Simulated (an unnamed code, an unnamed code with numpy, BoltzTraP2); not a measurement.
# CdSiN2 (invented, CuAu-ordered zincblende type): deformation potentials from strained cells, part 2 of 2

Aim: how do the band edges of CdSiN2 (invented, CuAu-ordered zincblende type) move and split under small strains? The cell was relaxed beforehand at this level; its volume lies 12.8 % under that of the starting entry.

unnamed code; DFT PBEsol, scalar-relativistic, plane waves, PAW.

So far. Step 5 (Strained cell: uniform, -0.5 %): The pressure is 2.96 GPa.

## (9) Strained cell: along z, -0.5 %

The same strain reversed: the difference of the two runs gives the linear term.

The cell differs from the one that the last finished run ended in (c 5.098 → 5.047 Å).

input.yaml reads:

```yaml
crystal:
  lattice:
    - [3.037637888, 0.0, 0.0]
    - [0.0, 3.037637888, 0.0]
    - [0.0, 0.0, 5.046910645]
  atoms:
    - { symbol: Cd, position: [0.0, 0.0, 0.0] }
    - { symbol: Si, position: [0.5, 0.5, 0.5] }
    - { symbol: "N", position: [0.0, 0.5, 0.3179772032] }
    - { symbol: "N", position: [0.5, 0.0, 0.6820227968] }
kpoints:
  mp_grid: { grid: [8, 8, 4] }
hamiltonian:
  xc: pbesol
scf:
  occupations: { method: gaussian, width: 0.01 }
  n_extra_bands: 7
output:
  forces: true
  stress: true
  eigenvalues: true
  eigenstates: { kpoints: [[0.0, 0.0, 0.0], [0.0, 0.5, 0.5], [0.5, 0.0, 0.5]] }
  write_potential: true
  volumetric_format: npy
relax:
  adjacent_minimum: "off"
  f_tol: 0.002
  max_steps: 30
```

Run with:

```
> dft run input.yaml --threads 2 --pin off --max-ram 5120MiB --backend cpu --events-out ev --progress --plain --runs-dir out
```

Numbers of over 12 decimals in the logs are rounded to 6 here.

The log of the run:

```text
[...]
Crystal: 4 atoms, lattice volume = 46.569 Å³
Basis set: ecut = 420 eV, 881 PW (Γ), exchange–correlation on 48×48×72 points (8 copies of the dense FFT grid, shifted against one another)
Bands: 24, of which v1, the nominal top of the filled ones, is band 17 counted from 1 (16 counted from 0)
Symmetry: 8 space group operations
[...]
--- Relaxed structure (2 steps of the walk, 2 accepted, 0 SCFs on fresh bases) ---
  F+E_penalty+E_count = -9564.51377706 eV   max|allowed force component| = 1.410e-3 eV/Å
  atoms:
    - { symbol: Cd, position: [0, 0.0, 0.0] }
    - { symbol: Si, position: [0.500000, 0.500000, 0.500000] }
    - { symbol: N, position: [0, 0.500000, 0.317965] }
    - { symbol: N, position: [0.500000, 0.0, 0.682035] }
[key lines of the parts left out:]
SCF converged after 6 iterations
Free energy (F): -9564.513777 eV
Fermi energy:    12.319221 eV
P = ⅓ Tr σ = 1.0076 GPa (10.076 kbar)
```

It took 4.7 s on 2 threads of Arm Neoverse V2, shared host; peak memory 0.37 GiB.

From the run's Fermi level; bands 1 to 17 are filled. Levels at the listed points:

```
 k1   k2   k3  band 15 (eV)  band 16 (eV)  band 17 (eV)  band 18 (eV)  band 19 (eV)  band 20 (eV)
  0    0    0        -3.103       -0.6143       -0.6143        0.6059         3.695         5.682
  0  0.5  0.5        -2.446        -1.963        -0.606         2.677         3.527         5.571
0.5    0  0.5        -2.446        -1.963        -0.606         2.677         3.527         5.571
```

## (10) Deformation potentials

Levels of different cells share no zero. Differences between bands need none; single edges are taken against the potential at the nuclei and a deep semicore band.

This step: DFT PBEsol, scalar-relativistic, plane waves, PAW (unnamed code with numpy post-processing).

This step gave:

```yaml
modulus_for_uniform_scaling_voigt: 190.9 GPa
conduction_volume_potential: -6.274 eV, from the deepest semicore band
valence_volume_potential: -0.582 eV, from the deepest semicore band
longitudinal_constants: 368.9, 368.9, 316.5 GPa, along x, y and z of the run's Cartesian frame, ions relaxed
effective_acoustic_potentials: 5.96, 5.01 eV, electrons and holes, as the scattering model takes them: the volume part, with a shear part where a uniaxial potential or b and d were obtained; below cubic symmetry the r.m.s. over the strain directions that were run, each counted once
bulk_modulus: 190 GPa
volume_deformation_potential_of_the_gap: -5.691 eV, dE_gap/dlnV
pressure_coefficient_of_the_gap: 28.6 meV/GPa
```

Central differences at +-0.005; hydro per unit volume strain; mean over a degenerate set; potential at the nuclei: smooth potential under a Gaussian of 0.2 Å, mean over atoms; neither reference gives absolute potentials. Deformation, by row:

```
strain        band  point  kx (Å⁻¹)  ky (Å⁻¹)  kz (Å⁻¹)  dE/d(strain), from the electrostatic potential at the nuclei (eV)  the same from the deepest semicore band (eV)  lowest branch less the mean (eV)  highest branch less the mean (eV)
 hydro  conduction      Γ         0         0         0                                                             -4.689                                        -6.274                                 -                                  -
 hydro     valence      R         0    -1.034    -0.619                                                              1.002                                        -0.582                                 -                                  -
    xx  conduction      Γ         0         0         0                                                             -4.383                                         -7.36                                 -                                  -
    xx     valence      R         0    -1.034    -0.619                                                              -4.68                                        -7.657                                 -                                  -
    xx     valence      R    -1.034         0    -0.619                                                              4.448                                         1.471                                 -                                  -
    zz  conduction      Γ         0         0         0                                                             -5.283                                         -4.11                                 -                                  -
    zz     valence      R         0    -1.034    -0.619                                                              3.275                                         4.449                                 -                                  -
```

One per cent more volume, by uniform scaling, moves the gap of 1.17 eV by -57 meV.

## (11) What came out

```
modulus for uniform scaling (Voigt)     : 190.9 GPa
conduction volume potential             : -6.274 eV, from the deepest semicore band
valence volume potential                : -0.582 eV, from the deepest semicore band
longitudinal constants                  : 368.9, 368.9, 316.5 GPa, along x, y and z of the run's Cartesian frame, ions relaxed
effective acoustic potentials           : 5.96, 5.01 eV, electrons and holes, as the scattering model takes them: the volume part, with a shear part where a uniaxial potential or b and d were obtained; below cubic symmetry the r.m.s. over the strain directions that were run, each counted once
bulk modulus                            : 190 GPa
volume deformation potential of the gap : -5.691 eV, dE_gap/dlnV
pressure coefficient of the gap         : 28.6 meV/GPa
```

In words: The gap changes by -5.69 eV per unit of uniform volume strain, and by 29 meV per GPa of hydrostatic pressure. Uniform shrinking of the cell opens the gap. Differences between bands need no reference. Shifts of a single edge depend on the reference, and neither one used here is absolute. Spin–orbit coupling is left out, which can shift and split bands of the heavier elements. The structure was built on a prototype and is not known to exist; its stability against other structures was not tested. Heavy hole masses rest on level differences of a few meV, which the changing plane-wave count disturbs at this cutoff; they can be off by a quarter. Below cubic symmetry pressure strains the axes unequally, so the pressure coefficient is built from the potentials along the axes and differs from −a/B.

[Launcher and loader lines and one remark on files are left out of these logs.]

[Logs are printed without paths, hosts, clocks, repeated set-up lines and the standing remarks that a program may print on its own settings, such as how far it seeks lower states.]

[Hosts, paths, dates, database ids (printed as entryN), source tags and the programs' standing remarks are cut or masked in the printed files.]
